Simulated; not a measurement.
# A bimetallic surface: Li on W(110), one layer, both faces

How do strain and neighbours shift the levels in Li on W(110), one layer, both faces? Spin–orbit coupling is left out of the bands throughout.

Program: an electronic-structure code. Level of theory: DFT, PBE, plane-wave PAW, default files, scalar-relativistic. Results are calculated unless marked as measured.

### 1. Starting point

The cell holds 5 atoms: 5 W. Its edges and angles: a = 3.170 Å, b = 2.745 Å, c = 22.966 Å, α = 90.0°, β = 90.0°, γ = 54.7°. It derives from W. Vacuum lies along c.

### 2. The clean face

The clean face is the reference for what the added atoms change.

input.yaml

```yaml
crystal:
  lattice:
    - [3.17, 0.0, 0.0]
    - [1.585, 2.2415284964, 0.0]
    - [0.0, 0.0, 22.9661139854]
  atoms:
    - { symbol: W, position: [0.0, 0.0, 0.695203115] }
    - { symbol: W, position: [0.5, 0.0, 0.597601558] }
    - { symbol: W, position: [0.0, 0.0, 0.5] }
    - { symbol: W, position: [0.5, 0.0, 0.402398442] }
    - { symbol: W, position: [0.0, 0.0, 0.304796885] }
kpoints:
  mp_grid: { grid: [18, 18, 1] }
scf:
  occupations: { method: fermi_dirac, width: 0.05 }
  n_extra_bands: 12
hamiltonian:
  xc: pbe
  pseudopotentials: { kind: paw }
output:
  forces: true
  write_potential: true
  volumetric_format: []
  dos:
    projected: true
    de: 0.05
    e_range: [-30, 12]
    method: { smearing: { sigma: 0.1, scheme: gaussian } }
relax:
  f_tol: 0.03
  max_steps: 50
  constraints: [{ sites: [2] }]
```

Command:

```sh
> dft run input.yaml --threads 4 --pin off --max-ram 14336MiB --backend cpu --events-out ev --progress --plain --runs-dir out
```

Numbers of over 12 decimals in the logs are rounded to 6 here.

What it wrote:

```text
scf.n_extra_bands = 12 over 35 filled bands (N_el = 70.0): the run solves 47 bands
Engine: dft, aarch64-unknown-linux-gnu
Pseudopotentials: kind: paw
Pseudopotential: W, paw, valence charge 14, recommended cutoff 420 eV (normal), W.paw
Functional definition: PBE
  parameter kappa = 0.804
  parameter beta = 0.066725
  exchange = pbe_x(kappa = kappa, mu = beta*pi^2/3)
  correlation = pbe_c(beta = beta)
Crystal: 5 atoms, lattice volume = 163.189 Å³
Basis set: ecut = 420 eV, 3235 PW (Γ), exchange–correlation on 48×40×320 points (8 copies of the dense FFT grid, shifted against one another)
Bands: 47, of which v1, the nominal top of the filled ones, is band 35 counted from 1 (34 counted from 0)
Symmetry: 8 space group operations
Space group: Cmmm (ITA 65), of the structure as read, at distance tolerance 5.5e-5 Å
k-points: 91 of 324
Non-local potential: W, projectors of the file, l = 0: 3, l = 1: 2, l = 2: 2, l = 3: 1
PAW form: soft (Blöchl's): semilocal exchange-correlation on the pseudo side does not see the compensation charge
PAW one-centre angular grid: W, 590 points (default); XC on 64 Gauss nodes
Initial density: superposition of atomic densities (neutral atoms: chi_scale 0, normalization atom), corrected by the library's trained network
Initial wavefunctions: pseudopotential atomic-orbital guess
Functional: x = pbe(κ = 0.804, μ = 0.219515), c = pbe(β = 0.066725)
SCF iter   1: F=—  HF=-51921.220303 eV  |F-HF|=—  |Δ(HF+E_count)|=         —  Δρ=7.25e-3  dr2=1.10e0  ethr=1.77e-3  ⟨swp⟩=7.1  Hψ=18781  notcnv=0  defer=65
preconditioner: auto → LDOS  [metal: Δε(μ)=0.007 eV  Ē_g=5.544 eV  σ=0.050 eV  W_gap=0.03  n_scr=16 (ndim 8)  ℏωp=15.9 eV  f_vac=0.442  D(μ)=3.64/eV (n_scr^D=14)  β→1.0]
SCF iter   2: F=—  HF=-51921.186832 eV  |F-HF|=—  |Δ(HF+E_count)|=   3.35e-2  Δρ=2.32e-3  dr2=5.47e-2  ethr=1.58e-3  ⟨swp⟩=1.4  Hψ=5072  notcnv=0  defer=116
SCF iter   3: F=—  HF=-51921.183239 eV  |F-HF|=—  |Δ(HF+E_count)|=   3.59e-3  Δρ=4.05e-4  dr2=1.53e-3  ethr=7.81e-5  ⟨swp⟩=2.1  Hψ=5888  notcnv=0  defer=242
SCF iter   4: F=—  HF=-51921.183265 eV  |F-HF|=—  |Δ(HF+E_count)|=   2.62e-5  Δρ=8.78e-5  dr2=2.30e-5  ethr=2.19e-6  ⟨swp⟩=2.0  Hψ=5394  notcnv=0  defer=241
iter 5 did not close the SCF: its close was put off for the readings that it lacked (scf_convergence_deferred on its scf_iter line)
SCF iter   5: F=-51921.183266 eV  HF=-51921.183269 eV  |F-HF|=2.56e-6  |Δ(HF+E_count)|=   3.77e-6  Δρ=3.92e-5  dr2=5.07e-6  ethr=3.29e-8  ⟨swp⟩=3.3  Hψ=7839  notcnv=0  defer=241
SCF iter   6: F=-51921.183269 eV  HF=-51921.183269 eV  |F-HF|=1.49e-7  |Δ(HF+E_count)|=   1.28e-7  Δρ=8.24e-6  dr2=2.26e-7  ethr=7.24e-9  ⟨swp⟩=16.2  Hψ=40232  notcnv=0
SCF 1 converged in 6 iterations: F = -51921.183269 eV  dr2 = 2.26e-7
  greatest PAW one-centre occupation: 1.000 electrons in one spin orbital (limit 2), on the W atom at site 4 (counted from 0), in its partial waves of l = 0
relax step   1: F+E_penalty+E_count = -51921.18326927 eV  Δ(F+E_penalty+E_count) = +0.000e0 eV  max|allowed force component| = 6.344e-1 eV/Å  Δτ_max = 0.0000 Å  (6 SCF iters, dr2 threshold 2.25e-5 eV, accepted)
Initial density: handed on by an earlier stage of this run
Initial wavefunctions: those handed on with the density
iter 1 solved again at ethr=1.22e-3 eV; its pass at ethr=3.10e-3 eV (dr2=8.51e-1 eV) is discarded
SCF iter   1: F=—  HF=-51921.190021 eV  |F-HF|=—  |Δ(HF+E_count)|=         —  Δρ=1.25e-2  dr2=8.77e-1  ethr=1.22e-3  ⟨swp⟩=1.4  Hψ=16089  notcnv=0  defer=161
preconditioner: auto → LDOS  [metal: Δε(μ)=0.020 eV  Ē_g=5.700 eV  σ=0.050 eV  W_gap=0.10  n_scr=16 (ndim 8)  ℏωp=15.9 eV  f_vac=0.449  D(μ)=3.63/eV (n_scr^D=14)  β→1.0]
SCF iter   2: F=—  HF=-51921.146211 eV  |F-HF|=—  |Δ(HF+E_count)|=   4.38e-2  Δρ=8.41e-3  dr2=4.78e-1  ethr=1.22e-3  ⟨swp⟩=3.6  Hψ=9095  notcnv=0  defer=185
SCF iter   3: F=—  HF=-51921.068493 eV  |F-HF|=—  |Δ(HF+E_count)|=   7.77e-2  Δρ=1.51e-3  dr2=1.08e-2  ethr=6.83e-4  ⟨swp⟩=2.6  Hψ=7323  notcnv=0  defer=274
SCF iter   4: F=—  HF=-51921.067491 eV  |F-HF|=—  |Δ(HF+E_count)|=   1.00e-3  Δρ=4.41e-4  dr2=4.29e-4  ethr=1.54e-5  ⟨swp⟩=2.8  Hψ=7169  notcnv=0  defer=275
SCF iter   5: F=—  HF=-51921.067582 eV  |F-HF|=—  |Δ(HF+E_count)|=   9.05e-5  Δρ=1.06e-4  dr2=3.14e-5  ethr=6.13e-7  ⟨swp⟩=2.4  Hψ=6153  notcnv=0  defer=275
SCF iter   6: F=-51921.067597 eV  HF=-51921.067596 eV  |F-HF|=7.05e-7  |Δ(HF+E_count)|=   1.44e-5  Δρ=2.75e-5  dr2=1.81e-6  ethr=3.59e-8  ⟨swp⟩=19.7  Hψ=44550  notcnv=0
SCF 2 converged in 6 iterations: F = -51921.067597 eV  dr2 = 1.81e-6
  Residual-converged pass: ⟨swp⟩=1.0  Hψ=4643  notcnv=0  max |occ|·‖R‖ = 7.1e-9 eV (tolerance 1.0e-8 eV)  dr2=1.81e-6  dr2_onsite=2.44e-8  max |Δocc| = 3.2e-10
  greatest PAW one-centre occupation: 1.000 electrons in one spin orbital (limit 2), on the W atom at site 2 (counted from 0), in its partial waves of l = 0
relax step   2: F+E_penalty+E_count = -51921.06759714 eV  Δ(F+E_penalty+E_count) = +1.157e-1 eV  max|allowed force component| = 1.502e0 eV/Å  Δτ_max = 0.1068 Å  (6 SCF iters, dr2 threshold 2.52e-5 eV, rejected (line search))
iter 1 solved again at ethr=4.47e-4 eV; its pass at ethr=3.10e-3 eV (dr2=3.13e-1 eV) is discarded
SCF iter   1: F=—  HF=-51921.255303 eV  |F-HF|=—  |Δ(HF+E_count)|=         —  Δρ=7.55e-3  dr2=3.11e-1  ethr=4.47e-4  ⟨swp⟩=2.0  Hψ=14583  notcnv=0  defer=253
preconditioner: auto → LDOS  [metal: Δε(μ)=0.005 eV  Ē_g=5.589 eV  σ=0.050 eV  W_gap=0.02  n_scr=16 (ndim 8)  ℏωp=15.9 eV  f_vac=0.444  D(μ)=3.94/eV (n_scr^D=14)  β→1.0]
SCF iter   2: F=—  HF=-51921.237124 eV  |F-HF|=—  |Δ(HF+E_count)|=   1.82e-2  Δρ=4.86e-3  dr2=1.47e-1  ethr=4.44e-4  ⟨swp⟩=3.6  Hψ=8651  notcnv=0  defer=255
SCF iter   3: F=—  HF=-51921.213273 eV  |F-HF|=—  |Δ(HF+E_count)|=   2.39e-2  Δρ=9.47e-4  dr2=4.79e-3  ethr=2.10e-4  ⟨swp⟩=2.5  Hψ=6864  notcnv=0  defer=272
SCF iter   4: F=—  HF=-51921.212669 eV  |F-HF|=—  |Δ(HF+E_count)|=   6.04e-4  Δρ=2.60e-4  dr2=1.96e-4  ethr=6.85e-6  ⟨swp⟩=2.5  Hψ=6549  notcnv=0  defer=263
SCF iter   5: F=—  HF=-51921.212704 eV  |F-HF|=—  |Δ(HF+E_count)|=   3.51e-5  Δρ=6.19e-5  dr2=1.26e-5  ethr=2.79e-7  ⟨swp⟩=2.3  Hψ=6403  notcnv=0  defer=263
SCF iter   6: F=—  HF=-51921.212766 eV  |F-HF|=—  |Δ(HF+E_count)|=   6.16e-5  Δρ=1.52e-5  dr2=7.76e-7  ethr=1.81e-8  ⟨swp⟩=2.2  Hψ=5903  notcnv=0  defer=263
SCF iter   7: F=—  HF=-51921.212766 eV  |F-HF|=—  |Δ(HF+E_count)|=   5.32e-7  Δρ=6.04e-6  dr2=1.29e-7  ethr=1.43e-10  ⟨swp⟩=18.0  Hψ=36439  notcnv=0
SCF iter   8: F=-51921.212766 eV  HF=-51921.212766 eV  |F-HF|=7.71e-10  |Δ(HF+E_count)|=   1.08e-8  Δρ=1.32e-6  dr2=3.01e-9  ethr=1.43e-10  ⟨swp⟩=11.9  Hψ=29322  notcnv=0
SCF 3 converged in 8 iterations: F = -51921.212766 eV  dr2 = 3.01e-9
relax step   3: F+E_penalty+E_count = -51921.21276647 eV  Δ(F+E_penalty+E_count) = -2.950e-2 eV  max|allowed force component| = 1.322e-1 eV/Å  Δτ_max = 0.0520 Å  (8 SCF iters, accepted)
[...]
relax step   4: F+E_penalty+E_count = -51921.21457203 eV  Δ(F+E_penalty+E_count) = -1.806e-3 eV  max|allowed force component| = 2.086e-2 eV/Å  Δτ_max = 0.0222 Å  (6 SCF iters, dr2 threshold 1.09e-6 eV, accepted)
iter 1 solved again at ethr=8.51e-11 eV; its pass at ethr=3.10e-3 eV (dr2=5.96e-8 eV) is discarded
SCF iter   1: F=—  HF=-51921.214598 eV  |F-HF|=—  |Δ(HF+E_count)|=         —  Δρ=4.42e-6  dr2=5.92e-8  ethr=8.51e-11  ⟨swp⟩=1.0  Hψ=10738  notcnv=0
preconditioner: auto → LDOS  [metal: Δε(μ)=0.009 eV  Ē_g=5.567 eV  σ=0.050 eV  W_gap=0.04  n_scr=16 (ndim 8)  ℏωp=15.9 eV  f_vac=0.444  D(μ)=4.00/eV (n_scr^D=14)  β→1.0]
SCF iter   2: F=-51921.214572 eV  HF=-51921.214572 eV  |F-HF|=1.54e-8  |Δ(HF+E_count)|=   2.59e-5  Δρ=2.38e-6  dr2=2.35e-8  ethr=8.45e-11  ⟨swp⟩=12.5  Hψ=31161  notcnv=0
SCF 5 converged in 2 iterations: F = -51921.214572 eV  dr2 = 2.35e-8
relax step   5: F+E_penalty+E_count = -51921.21457205 eV  Δ(F+E_penalty+E_count) = -2.019e-8 eV  max|allowed force component| = 2.106e-2 eV/Å  Δτ_max = 0.0000 Å  (2 SCF iters, accepted)
NSCF: frozen V_eff on 91 k-points
the band table was solved once a step of the walk had ended and its energy, with any forces and stress, was formed, with the checks that follow a solve (20222 applications of the Hamiltonian). They found nothing against the state; the energy, forces and stress were not computed again (output.eigenvalues in the input reference)
WARN: The output density's exchange-correlation potential varies sharply where the density is thin. Do not read a vacuum level from v_tot or v_xc, or from such a field of the output density. On a cell that repeats whose density bears no net charge and no dipole along the vacuum's axis use v_es (v_loc + v_h of the components); under efield.dipole_correction with no amplitude use v_es + v_field, which holds any externa [...]
SCF converged after 2 iterations
Free energy (F): -51921.214572 eV
Harris-Foulkes:  -51921.214572 eV  (|F-HF|=1.54e-8)
Internal energy: -51921.182541 eV  (E = F + TS)
E sigma→0 (E₀):  -51921.198557 eV
Entropy (-TS):   -0.032031 eV (-6.406 meV/atom)
Fermi energy:    8.606696 eV
--- Per-component energies (eV) ---
  E_band       = -1378.914896
  E_kinetic    = 2242.369091
  E_local      = -67388.494280  (includes V_loc(G=0)·N_el)
  E_nonlocal   = 4.816599
  E_hartree    = 32787.573174
  E_xc         = -1330.312633
  E_vxc        = -1188.144686  (∫ρ·V_xc dr)
  E_paw        = -42812.352827  (= ΣΔE_a)
  E_vpaw       = -624.597665  (= ΣTr[D̂ρ^β])
  E_aug_tail   = -0.000295  (compensation charges beyond the density's cutoff)
  E_ewald      = 24575.218628
  E_smearing   = -0.032031  (= −TS)
  E_closure    = 0.000000  (closes the sum)
  Σ components = -51921.214572   (vs F -51921.214572, Δ=0.00e0)
--- Forces (eV/Å), atoms counted from 1 ---
  atom   1  W      0.00000000    -0.00000000    -0.02106219
  atom   2  W      0.00000000    -0.00000000    -0.01708899
  atom   3  W      0.00000000     0.00000000     0.00000000
  atom   4  W     -0.00000000     0.00000000     0.01708899
  atom   5  W     -0.00000000     0.00000000     0.02106219
  max |Σ_I F_I| component: 3.47e-18 eV/Å
--- Band table (eV; the first three rows and the last of 91) ---
  k-point 0: bands = [... 31 lower, 7.2487, 7.3495, 7.4023, 7.7301, 8.4932, 8.6606, 9.2207, 10.2282, ... 8 higher]
  k-point 1: bands = [... 31 lower, 7.3792, 7.3909, 7.4024, 7.6627, 8.2724, 8.5977, 8.8075, 9.7728, ... 8 higher]
  k-point 2: bands = [... 31 lower, 7.3580, 7.4694, 7.6722, 7.7739, 7.8070, 8.0281, 8.4487, 9.0769, ... 8 higher]
  k-point 90: bands = [... 31 lower, 6.8769, 7.0043, 7.3974, 7.6572, 7.9861, 8.8999, 9.9939, 10.1127, ... 8 higher]
--- Relaxed structure (5 steps of the walk, 4 accepted, 0 SCFs on fresh bases) ---
  F+E_penalty+E_count = -51921.21457205 eV   max|allowed force component| = 2.106e-2 eV/Å
  atoms:
    - { symbol: W, position: [5.214871220941884e-19, 0.0, 0.693906] }
    - { symbol: W, position: [0.500000, 0, 0.598768] }
    - { symbol: W, position: [0.0, 0.0, 0.5] }
    - { symbol: W, position: [0.500000, 0, 0.401232] }
    - { symbol: W, position: [-5.214871220941884e-19, 0, 0.306094] }
```

It took 34 s on 4 threads of Arm Neoverse V2, shared host; peak memory 0.89 GiB; 2.2 min of CPU time.

The steps of the relaxation:

```
step  energy less that of the first step (eV)  largest force component (eV/Å)
   1                                   0.0000                          0.6344
   2                                   0.1157                          1.5020
   3                                  -0.0295                          0.1322
   4                                  -0.0313                          0.0209
   5                                  -0.0313                          0.0211
```

Relaxation step 2 was tried and not accepted.

Forces are held to the 8 operations that the run works with; a distortion that breaks them can't arise in this run.

The atoms that moved most (Å):

```
atom     dx     dy      dz  length
  W5  0.000  0.000   0.030   0.030
  W1  0.000  0.000  -0.030   0.030
  W2  0.000  0.000   0.027   0.027
  W4  0.000  0.000  -0.027   0.027
```

Numbers from this step:

| Property | Result |
| --- | --- |
| free energy | -51921.2146 eV |
| energy at zero smearing | -51921.1986 eV |
| smearing term TS | 0.03203 eV |
| Fermi energy | 8.607 eV |
| symmetry operations | 8 |
| zero of energy | Fermi level |
| share of occupied states in no projected shell | 0.0224 of the occupied states in the window |
| DOS at the Fermi level | 3.967 states/eV/cell |
| work function, upper face | 4.811 eV |
| work function, lower face | 4.811 eV |

This run's widths, added to any smearing of the DOS itself: Gaussian 0.15 eV, Lorentzian 0.05 eV plus 0.08 an eV of depth. The intensity by binding energy, zero at the Fermi level; values in % of the maximum within 13 eV:

```
binding energy (eV)  21.2 eV  40.8 eV  1486.7 eV  5414.7 eV
               -1.0     1.29     1.32       1.31       1.35
               -0.5     2.11     2.19       2.13       2.20
                0.0     26.6     28.0       26.7       27.5
                0.5     43.9     47.6       43.9       45.2
                1.0     49.6     52.6       50.0       51.5
                1.5     83.6     88.5       83.8       85.8
                2.0     83.8     85.7       84.4       85.9
                2.5     81.2     82.2       81.4       82.0
                3.0     99.2     99.5       99.2       99.2
                3.5     63.7     62.7       64.1       64.5
                4.0     43.1     43.0       43.9       45.1
                4.5     56.6     56.3       58.4       61.0
                5.0     43.2     42.3       45.7       49.1
                5.5     30.4     29.3       33.1       37.2
                6.0     18.5     17.8       21.2       25.1
                6.5     7.66     7.40       9.72       12.8
                7.0     3.84     3.73       5.42       7.86
                7.5     2.26     2.21       3.53       5.49
                8.0     1.49     1.46       2.52       4.12
                8.5     1.03     1.02       1.75       2.86
                9.0    0.766    0.757       1.25       1.99
                9.5    0.599    0.591      0.831       1.19
               10.0    0.487    0.481      0.603      0.781
               10.5    0.406    0.402      0.480      0.592
```

The planar mean, electrostatic potential oscillates, so the rows of the table below give means over windows of 2.15 Å about each position, cut where the curve ends. Its maxima inside the range that stand out by 2 % of the span (Å: eV): 8.2: -3.38, 10.3: -2.55, 12.6: -2.55, 14.8: -3.38. Its minima: 7.0: -21.7, 9.2: -22.3, 11.5: -22.2, 13.8: -22.3, 15.9: -21.7.

From the Fermi level. Planar mean, electrostatic potential against z; means over each step:

z (Å), planar mean, electrostatic potential (eV) and a bar from the least value:
```
     1.07        4.8 ##############################
     3.22        4.8 ##############################
     5.37        1.4 ########################
     7.52      -12.7 #
     9.67      -12.6 #
    11.82      -12.7 #
    13.97      -13.1 
    16.12      -12.2 ##
    18.27        4.1 #############################
    20.42        4.8 ##############################
    22.57        4.8 ##############################
```

The spectra weight each projected shell by its atomic cross section (Dirac–Hartree–Slater) and angular factor, for linear light with the analyser at 0° from the polarisation. Broadening, on top of any smearing of the DOS itself: a Gaussian of 0.15 eV and a Lorentzian of 0.05 eV plus 0.08 times the binding energy (full widths), Fermi edge at 20 K. Each atom is damped by exp[−depth/(λ cos θ)], θ = 0° from the normal, λ from the universal curve. Curves are cut 10 eV under the photon energy, above any shell that the free atom's threshold puts out of reach, or at the lower edge of the window: 10.9 eV at 21.2 eV, 10.9 eV at 40.8 eV, 10.9 eV at 1486.7 eV and 10.9 eV at 5414.7 eV. Dipole terms alone, which is rough above 3 keV; no background, satellites or final-state effects.

How the area divides among the shells (%):

```
shell  21.2 eV  40.8 eV  1486.7 eV  5414.7 eV
 W 6s      0.1      0.1        3.6        8.7
 W 5d     99.5     99.8       96.1       90.6
```

At the Fermi level the DOS is 3.97 states/eV a cell, and on the broadened curves W 5d holds 82 % of the total there.

(Continued in part 2 of 4.)

[Logs are printed without paths, hosts, clocks, repeated set-up lines and the standing remarks that a program may print on its own settings, such as how far it seeks lower states.]

[Hosts, paths, dates, database ids (printed as entryN), source tags and the programs' standing remarks are cut or masked in the printed files.]

[Maps of the electrostatic potential energy from the program leave out the sawtooth potential of an applied field or a dipole correction, so their vacuum need not be flat; work functions include it.]
